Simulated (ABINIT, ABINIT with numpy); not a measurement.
# CsH (invented, zincblende type): electron–phonon self-energy of the band edges in ABINIT, part 3 of 4

How far do phonons shift the band edges of CsH (invented, zincblende type), and how fast does the sum over wavevectors converge? The cell was relaxed beforehand at this level; its volume lies 8.6 % over that of the starting entry.

ABINIT 10.8.3; DFT PBEsol, scalar-relativistic, plane waves, PseudoDojo norm-conserving pseudopotentials.

So far. Step 9 (Self-energy, k-mesh 16×16×16, fine mesh 16×16×16): On the mass shell the zero-point shift moves by +6 meV from the mesh before. Step 10 (The electron–phonon self-energy, k-mesh 24×24×24, fine …): On the mass shell the zero-point shift moves by -3 meV from the mesh before. The relaxed cell has a = 6.849 Å (conventional setting).

## (12) The electron–phonon self-energy, k-mesh 32×32×32, fine mesh 32×32×32

A denser mesh for the sum, with the potentials interpolated from the coarse one.

eph_q32.abi reads:

```
# electron-phonon self-energy
optdriver 7
eph_task 4
getddb_filepath "merged_DDB"
getdvdb_filepath "merged_DVDB"
getwfk_filepath "nscf32_15o_WFK"
getpot_filepath "gso_POT"
ddb_ngqpt 4 4 4
eph_ngqpt_fine 32 32 32
eph_stern 1
eph_intmeth 1
zcut 0.01 eV
tmesh 0.0 100.0 9
gw_qprange 0
symsigma 1
eph_frohl_ntheta 12
nfreqsp 241
freqspmax 2.4 eV
prtphdos 0
mixprec 1
boxcutmin 1.1
tolwfr 1.0d-14

# basis, mesh and filling
ecut 36.0
ngkpt 32 32 32
nshiftk 1
shiftk 0.0 0.0 0.0
istwfk *1
occopt 1
nband 15
nstep 100
diemac 9.0
prtebands 0
prtgsr 0

# cell and atoms
acell 9.152470712 9.152470712 9.152470712
rprim 
    -0.7071067812 0.0 0.7071067812
    0.0 0.7071067812 0.7071067812
    -0.7071067812 0.7071067812 0.0
ntypat 2
znucl 55 1
natom 2
typat 1 2
xred 
    0.0 0.0 0.0
    0.25 0.25 0.25
pp_dirpath "./pseudo"
pseudos "Cs.upf, H.upf"
```

Started as:

```sh
> OMP_NUM_THREADS=1 mpirun -n 4 abinit eph_q32.abi > eph_q32.log
```

Output:

```text
- input  file    -> eph_q32.abi
- output file    -> eph_q32.abo
- root for input  files -> eph_q32i
- root for output files -> eph_q32o

 Symmetries : space group F-4 3 m (#216); Bravais cF (face-center cubic)
================================================================================
 Values of the parameters that define the memory need of the present run
     intxc =       0    ionmov =       0      iscf =       7    lmnmax =       8
     lnmax =       8     mgfft =      30  mpssoang =       4    mqgrid =    3001
[...]
tolwfr      1.00000000E-14
            tmesh      0.00000000E+00  1.00000000E+02  9.00000000E+00
            typat      1  2
           xangst      0.0000000000E+00  0.0000000000E+00  0.0000000000E+00
[...]
xcart      0.0000000000E+00  0.0000000000E+00  0.0000000000E+00
                      -3.2358870526E+00  3.2358870526E+00  3.2358870526E+00
             xred      0.0000000000E+00  0.0000000000E+00  0.0000000000E+00
                       2.5000000000E-01  2.5000000000E-01  2.5000000000E-01
             zcut      3.67493222E-04 Hartree
            znucl       55.00000    1.00000

================================================================================
```

Elapsed: 25 min, on 4 MPI ranks of Arm Neoverse V1, shared host; peak memory 1.3 GiB; 1.7 h of CPU time.

Bands 1 to 5 are filled; E_QP and Z are left blank where the level sits near a pole and the linearised equation fails. Self energy, by row:

```
T (K)     k1   k2    k3  band  E_KS (eV)  E_QP (eV)  E_QP - E_KS (eV)  Re Sigma(E_KS) (eV)  Im Sigma(E_KS) (eV)     Z  Fan-Migdal (eV)  Debye-Waller (eV)
    0  -0.25  0.5  0.25     5      0.612          -                 -                0.288               -0.021     -           -2.135              2.423
    0  -0.25  0.5  0.25     6      4.042          -                 -               -0.099               -0.177     -           -0.119               0.02
  300  -0.25  0.5  0.25     5      0.612          -                 -                0.443               -0.141     -           -9.389              9.832
  300  -0.25  0.5  0.25     6      4.042          -                 -               -0.032               -0.343     -           -0.897              0.865
  600  -0.25  0.5  0.25     5      0.612      1.108             0.496                 0.62               -0.331   0.8           -17.84              18.46
  600  -0.25  0.5  0.25     6      4.042          -                 -                0.045               -0.572     -           -1.694              1.739
    0    0.5  0.5     0     5      0.554          -                 -                0.387               -0.048     -           -1.972              2.359
    0    0.5  0.5     0     6      3.335      3.241            -0.094               -0.174               -0.009  0.54           -0.168             -0.006
  300    0.5  0.5     0     5      0.554          -                 -                0.452               -0.287     -           -8.844              9.296
  300    0.5  0.5     0     6      3.335          -                 -               -0.226               -0.044     -           -0.538              0.313
  600    0.5  0.5     0     5      0.554          -                 -                0.549               -0.577     -           -16.86              17.41
  600    0.5  0.5     0     6      3.335          -                 -                -0.31               -0.114     -           -0.947              0.637
```

Non-adiabatic Allen-Heine-Cardona theory, fixed cell. The shift of the fundamental gap, on the mass shell by temperature:

```
temperature (K)  shift of the fundamental gap, on the mass shell (meV)
              0                                                   -462
            100                                                   -522
            200                                                   -591
            300                                                   -669
            400                                                   -752
            500                                                   -840
            600                                                   -930
            700                                                  -1021
            800                                                  -1113
```

On the mass shell the zero-point shift moves by -2 meV from the mesh before.

## (13) Convergence with the mesh

This step: DFT PBEsol, scalar-relativistic, plane waves, PseudoDojo norm-conserving pseudopotentials (ABINIT with numpy post-processing).

Hardware: a CPU of Arm Neoverse V1, shared host.

Fundamental gap on each mesh; potentials interpolated from the coarse mesh. Series, by row:

```
mesh of the sum  Kohn-Sham gap (eV)  zero-point shift, linearised quasiparticle equation (meV)  zero-point shift on the mass shell (meV)  the same without the Froehlich term at the zone centre (meV)  shift at 300 K on the mass shell (meV)  CPU time with the phonons (s)
          4x4x4               2.723                                                       -417                                      -549                                                          -164                                    -565                           2840
          8x8x8               2.723                                                       -277                                      -463                                                          -272                                    -512                           3127
       16x16x16               2.723                                                       -216                                      -457                                                          -362                                    -586                           4647
       24x24x24               2.723                                                       -200                                      -460                                                          -397                                    -635                           8432
       32x32x32               2.723                                                       -193                                      -462                                                             -                                    -669                          15303
```

## (14) Self-energy on 4×4×4, no Sternheimer term, sternheimer 0

In this try the input is made faulty on purpose, to show what that does.

This step: DFT PBEsol, scalar-relativistic, plane waves, PseudoDojo norm-conserving pseudopotentials (ABINIT 10.8.3).

eph_q4-nostern.abi, as its differences from eph_q32.abi of step 12:

```diff
@@ -5,7 +5,7 @@
 getdvdb_filepath "merged_DVDB"
-getwfk_filepath "nscf32_15o_WFK"
+getwfk_filepath "nscf4_15o_WFK"
 getpot_filepath "gso_POT"
 ddb_ngqpt 4 4 4
-eph_ngqpt_fine 32 32 32
-eph_stern 1
+eph_ngqpt_fine 4 4 4
+eph_stern 0
 eph_intmeth 1
@@ -25,3 +25,3 @@
 ecut 36.0
-ngkpt 32 32 32
+ngkpt 4 4 4
 nshiftk 1
```

Started as:

```sh
> OMP_NUM_THREADS=1 mpirun -n 4 abinit eph_q4-nostern.abi > eph_q4-nostern.log
```

Output:

```text
- input  file    -> eph_q4-nostern.abi
- output file    -> eph_q4-nostern.abo
- root for input  files -> eph_q4-nosterni
- root for output files -> eph_q4-nosterno

 Symmetries : space group F-4 3 m (#216); Bravais cF (face-center cubic)
================================================================================
 Values of the parameters that define the memory need of the present run
     intxc =       0    ionmov =       0      iscf =       7    lmnmax =       8
     lnmax =       8     mgfft =      30  mpssoang =       4    mqgrid =    3001
[...]
tolwfr      1.00000000E-14
            tmesh      0.00000000E+00  1.00000000E+02  9.00000000E+00
            typat      1  2
           xangst      0.0000000000E+00  0.0000000000E+00  0.0000000000E+00
[...]
xcart      0.0000000000E+00  0.0000000000E+00  0.0000000000E+00
                      -3.2358870526E+00  3.2358870526E+00  3.2358870526E+00
             xred      0.0000000000E+00  0.0000000000E+00  0.0000000000E+00
                       2.5000000000E-01  2.5000000000E-01  2.5000000000E-01
             zcut      3.67493222E-04 Hartree
            znucl       55.00000    1.00000

================================================================================
```

Elapsed: 3.8 s, on 4 MPI ranks; peak memory 0.09 GiB.

Numbers from this step:

- zero-point shift, linearised: -456 meV
- zero-point shift on the mass shell: -607 meV
- valence shift: 362 meV, on the mass shell, 0 K
- conduction shift: -245 meV, on the mass shell, 0 K
- Z of the valence top: 0.654
- Z of the conduction bottom: 0.895
- gap shift at 300 K: -692 meV

Bands 1 to 5 are filled; E_QP and Z are left blank where the level sits near a pole and the linearised equation fails. Self energy, by row:

```
T (K)     k1   k2    k3  band  E_KS (eV)  E_QP (eV)  E_QP - E_KS (eV)  Re Sigma(E_KS) (eV)  Im Sigma(E_KS) (eV)      Z  Fan-Migdal (eV)  Debye-Waller (eV)
    0  -0.25  0.5  0.25     5      0.612      0.849             0.237                0.362               -0.006  0.654            0.064              0.298
    0  -0.25  0.5  0.25     6      4.042          -                 -                0.053               -0.106      -            0.109             -0.056
  300  -0.25  0.5  0.25     5      0.612       0.85             0.238                0.447               -0.015  0.532           -0.572              1.019
  300  -0.25  0.5  0.25     6      4.042          -                 -                0.142               -0.197      -            0.658             -0.516
  600  -0.25  0.5  0.25     5      0.612          -                 -                0.614               -0.036      -           -1.276              1.891
  600  -0.25  0.5  0.25     6      4.042          -                 -                0.293               -0.337      -            1.308             -1.015
    0    0.5  0.5     0     5      0.554          -                 -                0.472               -0.047      -            0.179              0.293
    0    0.5  0.5     0     6      3.335      3.116            -0.219               -0.245               -0.001  0.895           -0.168             -0.076
  300    0.5  0.5     0     5      0.554          -                 -                0.566               -0.098      -           -0.329              0.894
  300    0.5  0.5     0     6      3.335      3.145             -0.19               -0.245               -0.003  0.772            0.574             -0.819
  600    0.5  0.5     0     5      0.554          -                 -                0.676               -0.322      -           -0.965              1.641
  600    0.5  0.5     0     6      3.335       3.16            -0.174               -0.268               -0.005   0.65            1.351             -1.619
```

Non-adiabatic Allen-Heine-Cardona theory, fixed cell. Shift of the fundamental gap, on the mass shell against temperature:

```
temperature (K)  shift of the fundamental gap, on the mass shell (meV)
              0                                                   -607
            100                                                   -621
            200                                                   -648
            300                                                   -692
            400                                                   -749
            500                                                   -813
            600                                                   -882
            700                                                   -955
            800                                                  -1029
```

This run: no Sternheimer term with few empty bands.

The setting is unsound, so these numbers are not to be trusted.

Side by side:

```
                                      quantity  this run  reference run on the same mesh  difference
      zero-point shift on the mass shell (meV)      -607                            -549         -58
   valence shift (meV, on the mass shell, 0 K)       362                             310          52
conduction shift (meV, on the mass shell, 0 K)      -245                            -239          -6
                      gap shift at 300 K (meV)      -692                            -565        -127
```

One result that differs is the gap shift at 300 K, -692 meV against -565 meV.

(Continued in part 4 of 4.)

[Launcher and loader lines and one remark on files are left out of these logs.]

[Logs are printed without paths, hosts, clocks, repeated set-up lines and the standing remarks that a program may print on its own settings, such as how far it seeks lower states.]

[Hosts, paths, dates, database ids (printed as entryN), source tags and the programs' standing remarks are cut or masked in the printed files.]
